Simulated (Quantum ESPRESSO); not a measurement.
# Wannier-interpolated electron–phonon scattering in Ir (Fm-3m), part 3 of 4

Wanted: λ, Tc and ρ(T) of Ir (Fm-3m) from Quantum ESPRESSO and EPW.

Quantum ESPRESSO 7.5; DFT LDA, scalar-relativistic, plane waves, PseudoDojo 0.4.1 norm-conserving pseudopotentials.

So far. Step 3 (Ground state): The Fermi level lies at 26.41 eV and the pressure is -0.21 GPa. Step 4 (Phonons on the coarse mesh): The lowest mode off the zone centre lies at 74.1 cm⁻¹ and the highest of all solved modes at 213 cm⁻¹, so the solved wavevectors are stable. The acoustic modes at the centre lie within 1.1 cm⁻¹ of zero before the sum rule is imposed.

### Step 7. Wannier functions and couplings

Projections Ir s, p, d start 9 Wannier functions; states up to 2.5 eV over the Fermi level are frozen, and the projected functions are kept without the localisation step. Hamiltonian, force constants and couplings go to real space.

Contents of epw1.in:

```
--
 &inputepw
    prefix='x',
    outdir='./tmp',
    dvscf_dir='./save',
    elph=.true.,
    etf_mem=1,
    nbndsub=9,
    bands_skipped='exclude_bands = 1-4',
    use_ws=.true.,
    vme='wannier',
    asr_typ='crystal',
    nk1=12,
    nk2=12,
    nk3=12,
    nq1=6,
    nq2=6,
    nq3=6,
    amass(1)=192.217,
    epwwrite=.true.,
    epwread=.false.,
    wannierize=.true.,
    num_iter=0,
    dis_win_max=66.41,
    dis_froz_max=28.906,
    proj(1)='Ir:s;p;d',
    wdata(1)='dis_num_iter = 600',
    wdata(2)='guiding_centres = .true.',
    wdata(3)='num_print_cycles = 50',
    wdata(4)='dis_mix_ratio = 0.7',
    band_plot=.true.,
    filkf='path.dat',
    filqf='path.dat',
    fsthick=100.0,
    efermi_read=.true.,
    fermi_energy=26.4063,
 /
```

Command:

```bash
> OMP_NUM_THREADS=1 mpirun -n 16 epw.x -nk 16 -in epw1.in > epw1.out
```

The log of the run:

```text
[the first part of the log is left out]
     Number of WS vectors for phonons      279
     Number of WS vectors for electron-phonon      279
     Maximum number of cores for efficient parallelization      279
     Inside velocity step 1
     Velocity matrix elements calculated
     Writing Hamiltonian, Dynamical matrix and EP vertex in Wann rep to file
     ===================================================================
     Memory usage:  VmHWM =      1081Mb
                   VmPeak =      1679Mb
     ===================================================================
     Using q-mesh file: path.dat
     WARNING: q-point weigths do not add up to 1 [loadqmesh_serial]
     Size of q point mesh for interpolation:         45
     Using k-mesh file: path.dat
     WARNING: k-point weigths do not add up to 1 [loadkmesh_para]
     Size of k point mesh for interpolation:         45
     Fermi energy coarse grid =  26.406345 eV
     ===================================================================
     Fermi energy is read from the input file: Ef =  26.406300 eV
     ===================================================================
     Skipping    4 occupied bands:
     The Fermi level will be determined with   9.00000 electrons
              ibndmin =     1  ebndmin =    14.997 eV
              ibndmax =     9  ebndmax =    56.889 eV
     Number of ep-matrix elements per pool :          729 ~=    5.70 Kb (@ 8 bytes/ DP)
     We only need to compute       45 q-points
     ===================================================================
     Memory usage:  VmHWM =      1081Mb
                   VmPeak =      1679Mb
     ===================================================================
```

The job ended after 20 min (16 MPI ranks of Arm Neoverse V1, shared host).

This step gave:

- r.m.s. error of the interpolated bands from 2 eV under to 1 eV over the Fermi level: 2 meV
- largest error in that range: 15.4 meV
- lowest interpolated frequency on the path: 0 cm⁻¹

The electronic bands at the labelled points (eV, zero at the Fermi level; # counts the bands kept):

```csv
point,#1,#2,#3,#4,#5,#6,#7,#8
K,-7.21,-6.19,-2.97,-0.88,0.68,6.37,7.98,11.85
0.47 of the way,-7.63,-5.28,-4.07,-2.54,-2.26,1.36,13.57,17.04
Γ,-11.41,-4.03,-4.03,-4.03,-1.19,-1.19,13.63,19.24
halfway,-9.15,-4.55,-3.57,-3.57,-1.02,-1.02,13.59,16.52
L,-8.38,-4.13,-4.13,-0.78,1.00,1.00,7.55,13.29
halfway,-6.85,-5.43,-3.71,-2.67,0.65,5.36,6.85,15.66
W,-6.48,-5.04,-5.04,-1.86,1.61,8.35,9.27,9.27
0.57 of the way,-7.67,-7.13,-1.57,0.03,1.61,5.15,9.19,11.33
X,-8.20,-7.62,0.99,1.61,1.61,1.73,10.88,11.62
```

The same for Wannier interpolation:

```csv
point,#1,#2,#3,#4,#5,#6,#7,#8
K,-7.21,-6.19,-2.97,-0.88,0.68,6.49,8.39,12.78
Γ,-11.41,-4.03,-4.03,-4.03,-1.19,-1.19,23.80,23.80
L,-8.38,-4.13,-4.13,-0.78,1.00,1.00,7.55,20.92
W,-6.48,-5.04,-5.04,-1.86,1.61,8.39,9.50,9.50
X,-8.20,-7.62,0.99,1.61,1.61,1.73,10.96,11.67
```

The first set of electronic bands as a text plot (rows in eV, shown from -8.0 to 8.0 only):

```
    7.7 |*                               ******     * *   *
    7.0 |                                      *******
    6.3 |*                                        **       **
    5.7 | *                                      *
    5.0 |  *                                                 *
    4.3 |   *                                   *
    3.7 |    **                                               *
    3.0 |      *                               *               *
    2.3 |       *                            **
    1.7 |        *                          *         ***********
    1.0 |*                               ********   **         **
    0.3 | *       **                   **        ***         ***
   -0.3 |  **       *               ***                    ** *
   -1.0 |*   **      **********   **     ****             *
   -1.7 | **   **     ****     ***      *    **     ******   *
   -2.3 |   **********                         * ***       **
   -3.0 |*          **                 *        *
   -3.7 | *       *********  ***********     *** *        *
   -4.3 |  **   **    ****************  *******   ***    *
   -5.0 |   **********                         **    ****
   -5.7 | **                                     *****   *
   -6.3 |* *****                                  *********
   -7.0 |**     *                               **        ****
   -7.7 |        *                             *             ****
         K                 Γ               L            W       X
```

Phonon branches along the path, in cm⁻¹:

```csv
point,branch 1,branch 2,branch 3
K,140,182,185
0.47 of the way,126,146,192
Γ,0,0,0
halfway,94,94,180
L,126,126,213
halfway,153,159,196
W,174,189,189
0.57 of the way,165,166,203
X,157,157,213
```

The phonon branches as a text plot (rows in cm⁻¹):

```
    209 |                              *********              ***
    200 |    ****                     *         **         ***
    191 |   *    *                  **            *********
    182 |***      **               *                 **  **
    173 | **                                        *********
    164 |   ***     *             *               ***        **
    155 |      **                               **             **
    147 |        *   *                         **
    138 |***      **            **           ***
    129 |   ******    **                   ****
    120 |         ***                   ***
    111 |           **         *      **
    102 |               *           **
     93 |            ***           *
     84 |                         *
     75 |             ** *    * **
     67 |               *
     58 |               *      *
     49 |                *
     40 |                **  **
     31 |
     22 |                 *  *
     13 |
      4 |                  **
         K                 Γ               L            W       X
```

Near the Fermi level the interpolated bands miss those of pw.x by 2 meV r.m.s. and 15 meV at most, each level matched to the nearest interpolated one; the r.m.s. value is under the 60 meV set for going on.

### Step 8. Coupling and Tc: fine k 20×20×20, q 10×10×10, width 0.15 eV, window 0.61 eV

The couplings are interpolated to a fine mesh near the Fermi level; their sum gives α²F and λ, and the linearised gap equation gives Tc.

Contents of a2f-1.in:

```
--
 &inputepw
    prefix='x',
    outdir='./tmp',
    dvscf_dir='./save',
    elph=.true.,
    etf_mem=1,
    nbndsub=9,
    bands_skipped='exclude_bands = 1-4',
    use_ws=.true.,
    vme='wannier',
    asr_typ='crystal',
    nk1=12,
    nk2=12,
    nk3=12,
    nq1=6,
    nq2=6,
    nq3=6,
    amass(1)=192.217,
    epwwrite=.false.,
    epwread=.true.,
    wannierize=.false.,
    nkf1=20,
    nkf2=20,
    nkf3=20,
    nqf1=10,
    nqf2=10,
    nqf3=10,
    mp_mesh_k=.true.,
    ephwrite=.true.,
    eliashberg=.true.,
    liso=.true.,
    limag=.true.,
    tc_linear=.true.,
    tc_linear_solver='lapack',
    fsthick=0.61,
    degaussw=0.15,
    degaussq=0.5,
    nqstep=500,
    muc=0.13,
    wscut=0.3,
    nsiter=500,
    nstemp=7,
    temps=0.5 1.0 2.0 4.0 8.0 16.0 32.0,
 /
```

Command:

```bash
> OMP_NUM_THREADS=1 mpirun -n 16 epw.x -nk 16 -in a2f-1.in > a2f-1.out
```

The log of the run:

```text
[the first part of the log is left out]
            Electron smearing (eV) =    0.150000000000000D+00
                 Fermi window (eV) =    0.610000000000000D+00
     Finish writing .ephmat files
     ===================================================================
     Memory usage:  VmHWM =        82Mb
                   VmPeak =       688Mb
     ===================================================================
     Finish writing dos file x.dos
     Finish writing phdos files x.phdos and x.phdos_proj
     ===================================================================
     Solve isotropic Eliashberg equations
     ===================================================================
     Finish reading freq file
                  Fermi level (eV) =     2.6396890638E+01
     DOS(states/spin/eV/Unit Cell) =     2.4283215017E-01
            Electron smearing (eV) =     1.5000000000E-01
                 Fermi window (eV) =     6.1000000000E-01
     Nr irreducible k-points within the Fermi shell =       128 out of       256
           3 bands within the Fermi window
     Finish reading egnv file
     Max nr of q-points =       548
     Finish reading ikmap files
     Start reading .ephmat files
     Finish reading .ephmat files
     a2f file is not found to estimate initial gap: calculating a2f files
     Finish reading a2f file
     Electron-phonon coupling strength =    0.3257221
     Estimated Tc using McMillan expression =   0.0567 K for muc =   0.1300
     Estimated Tc using Allen-Dynes modified McMillan expression =   0.0572 K
     Estimated Tc using SISSO machine learning model =   0.0674 K
     Estimated w_log =  20.0318 meV
     Estimated BCS superconducting gap using McMillan Tc =   0.0086 meV
     WARNING WARNING WARNING
     The code may crash since tempsmin =    0.500 K is larger than McMillan Tc =     0.057 K
     Start: Solving (isotropic) linearized Eliashberg equation with solver = lapack
     For the first Temp.    0.50  K
       Total number of frequency points nsiw(     1) =   1108
       Cutoff frequency wscut =     0.3001
     Superconducting transition temp. Tc is the one which has Max. eigenvalue close to 1
      -----------------------------------------------------------------
             Temp.       Max.         nsiw     wscut    Nr. of iters
             (K)       eigenvalue    (itemp)   (eV)      to Converge
      -----------------------------------------------------------------
             0.50      0.8735384     1108      0.3001        1
             1.00      0.7402522      554      0.3002        1
             2.00      0.6078110      277      0.3005        1
             4.00      0.4768409      139      0.3021        1
             8.00      0.3471857       69      0.3010        1
            16.00      0.2217719       35      0.3075        1
            32.00      0.1044514       17      0.3032        1
      -----------------------------------------------------------------
     Finish: Solving (isotropic) linearized Eliashberg equation
```

Elapsed: 8.8 min, on 16 MPI ranks; 2.3 h of CPU time.

This step gave:

| Property | Result |
| --- | --- |
| coupling constant λ | 0.3257 |
| log mean phonon energy ħω_log | 20.03 meV |
| density of states at the Fermi level | 0.2428 states/eV a spin and cell |
| Fermi level on the fine mesh | 26.40 eV |

The a2F by phonon energy; read off at these points:

```csv
phonon energy (meV),a2F
4.0,0
5.0,5.1e-5
6.0,0.00398
7.0,2.4e-4
8.0,6.5e-4
9.0,7.2e-4
10.0,0.00516
11.0,0.0115
12.0,0.0108
13.0,0.0432
14.0,0.0275
15.0,0.0844
16.0,0.137
17.0,0.230
18.0,0.211
19.0,0.355
19.1,0.364
20.0,0.303
20.8,0.365
21.0,0.361
22.0,0.291
23.0,0.228
23.8,0.468
24.0,0.467
25.0,0.406
26.0,0.132
27.0,0.00295
28.0,0
```

Tc lies where the eigenvalue is 1; mu* = 0.13. Eigenvalue against temperature:

```csv
T (K),largest eigenvalue of the linearised gap equation
0.5,0.8735
1,0.7403
2,0.6078
4,0.4768
8,0.3472
16,0.2218
32,0.1045
```

λ = 0.326 and ħω_log = 20.0 meV. The eigenvalue stays under 1 down to 0.5 K.

### Step 9. Resistivity: fine k 24×24×24, q 12×12×12, adaptive width, window 0.32 eV

The Boltzmann equation is solved by iteration on a fine mesh; only states within the window around the Fermi level enter.

Contents of bte-1.in:

```
--
 &inputepw
    prefix='x',
    outdir='./tmp',
    dvscf_dir='./save',
    elph=.true.,
    etf_mem=1,
    nbndsub=9,
    bands_skipped='exclude_bands = 1-4',
    use_ws=.true.,
    vme='wannier',
    asr_typ='crystal',
    nk1=12,
    nk2=12,
    nk3=12,
    nq1=6,
    nq2=6,
    nq3=6,
    amass(1)=192.217,
    epwwrite=.false.,
    epwread=.true.,
    wannierize=.false.,
    nkf1=24,
    nkf2=24,
    nkf3=24,
    nqf1=12,
    nqf2=12,
    nqf3=12,
    mp_mesh_k=.true.,
    scattering=.true.,
    iterative_bte=.true.,
    epmatkqread=.false.,
    assume_metal=.true.,
    int_mob=.false.,
    carrier=.false.,
    ngaussw=-99,
    mob_maxiter=200,
    broyden_beta=0.7,
    fsthick=0.32,
    degaussw=0.0,
    nstemp=6,
    temps=150 200 273 300 400 500,
    restart=.false.,
    selecqread=.false.,
 /
```

Command:

```bash
> OMP_NUM_THREADS=1 mpirun -n 16 epw.x -nk 16 -in bte-1.in > bte-1.out
```

The log of the run:

```text
[the first part of the log is left out]
     =============================================================================================
     Start solving iterative Boltzmann Transport Equation
     =============================================================================================
     Iteration number:         1
     =============================================================================================
       Temp     Fermi        DOS        Population SR                 Conductivity
        [K]      [eV]    [states/Ry] [carriers per cell]               [Ohm.cm]^-1
     =============================================================================================
      150.000  26.4513   0.78125E+01   0.35527E-14    0.630146E+06   -0.158237E-12    0.887504E-12
                                      -0.26368E-15   -0.736147E-12    0.630146E+06    0.429992E-12
                                       0.35805E-14   -0.178189E-11    0.256619E-11    0.630146E+06
      200.000  26.4517   0.77578E+01   0.00000E+00    0.479812E+06   -0.606719E-12    0.110422E-11
                                      -0.64462E-14    0.295835E-12    0.479812E+06    0.176813E-11
                                       0.36360E-14   -0.213276E-12    0.119280E-11    0.479812E+06
      273.000  26.4521   0.79547E+01   0.17764E-14    0.345545E+06   -0.205106E-12   -0.220156E-12
                                       0.97491E-14   -0.103198E-13    0.345545E+06    0.190917E-12
                                       0.27478E-14   -0.103198E-13   -0.762807E-12    0.345545E+06
      300.000  26.4521   0.80069E+01   0.88818E-15    0.311650E+06    0.423328E-12   -0.343994E-14
                                      -0.14849E-14    0.409353E-12    0.311650E+06    0.174577E-11
                                      -0.13600E-14   -0.223596E-12    0.408493E-13    0.311650E+06
      400.000  26.4521   0.79644E+01   0.44409E-15    0.226681E+06    0.403978E-12   -0.273475E-12
                                      -0.31294E-14   -0.257995E-12    0.226681E+06    0.113862E-11
                                       0.47184E-15    0.515991E-13   -0.666488E-13    0.226681E+06
      500.000  26.4515   0.77331E+01   0.00000E+00    0.177644E+06    0.851385E-13   -0.226176E-12
                                       0.39760E-14   -0.335394E-12    0.177644E+06    0.247676E-12
                                       0.31468E-14    0.497071E-12    0.221661E-12    0.177644E+06
                                                      0.630146E+06    Max error
     [...]
     Iteration number:        26
     =============================================================================================
       Temp     Fermi        DOS        Population SR                 Conductivity
        [K]      [eV]    [states/Ry] [carriers per cell]               [Ohm.cm]^-1
     =============================================================================================
      150.000  26.4513   0.78125E+01   0.00000E+00    0.650006E+06   -0.104918E-12    0.894384E-12
                                      -0.98810E-14    0.825585E-12    0.650006E+06   -0.389057E-11
                                       0.69666E-14    0.000000E+00   -0.375297E-11    0.650006E+06
      200.000  26.4517   0.77578E+01   0.00000E+00    0.495172E+06   -0.214136E-12   -0.220156E-12
                                      -0.45866E-14   -0.147917E-12    0.495172E+06   -0.512551E-12
                                       0.20373E-13   -0.230476E-12   -0.533191E-12    0.495172E+06
      273.000  26.4521   0.79547E+01   0.88818E-15    0.356692E+06    0.399248E-12    0.442032E-12
                                       0.30531E-15   -0.687988E-13    0.356692E+06    0.363258E-11
                                      -0.39968E-14    0.220156E-12    0.816986E-14    0.356692E+06
      300.000  26.4521   0.80069E+01  -0.88818E-15    0.321692E+06   -0.322494E-14   -0.433432E-12
                                       0.15335E-14   -0.488471E-12    0.321692E+06   -0.426552E-12
                                      -0.27756E-16    0.440312E-12    0.577480E-12    0.321692E+06
      400.000  26.4521   0.79644E+01   0.44409E-15    0.233954E+06    0.614889E-13   -0.171137E-12
                                      -0.13115E-14    0.550390E-13    0.233954E+06    0.187649E-11
                                      -0.59605E-14    0.550390E-13    0.793766E-12    0.233954E+06
      500.000  26.4515   0.77331E+01   0.22204E-15    0.183329E+06    0.318194E-13   -0.834185E-13
                                       0.00000E+00   -0.395593E-13    0.183329E+06    0.935663E-12
                                       0.19082E-16   -0.601989E-13    0.733406E-12    0.183329E+06
                                                      0.764965E-06    Max error
```

Wall time 14 min (16 MPI ranks); 3.6 h of CPU time.

Numbers from this step:

* iterations: 26
* resistivity at 300 K: 3.109 μΩ cm

Resistivity, by row:

```csv
T (K),rho_xx (μΩ cm),rho_yy,rho_zz,"relaxation-time approximation, mean of the axes (μΩ cm)"
150,1.538,1.538,1.538,1.481
200,2.019,2.019,2.019,1.935
273,2.804,2.804,2.804,2.674
300,3.109,3.109,3.109,2.963
400,4.274,4.274,4.274,4.062
500,5.455,5.455,5.455,5.17
```

ρ(300 K) = 3.11 μΩ cm; the relaxation-time start gave 2.96. One mesh does not show convergence. The largest adaptive width printed is 0.72 eV, against a window of 0.32 eV outside which no state is counted.

[end of part 3 of 4]

[The logs of pw.x and epw.x are selected lines.]

[Logs are printed without paths, hosts, clocks, repeated set-up lines and the standing remarks that a program may print on its own settings, such as how far it seeks lower states.]

[Hosts, paths, dates, database ids (printed as entryN), source tags and the programs' standing remarks are cut or masked in the printed files.]
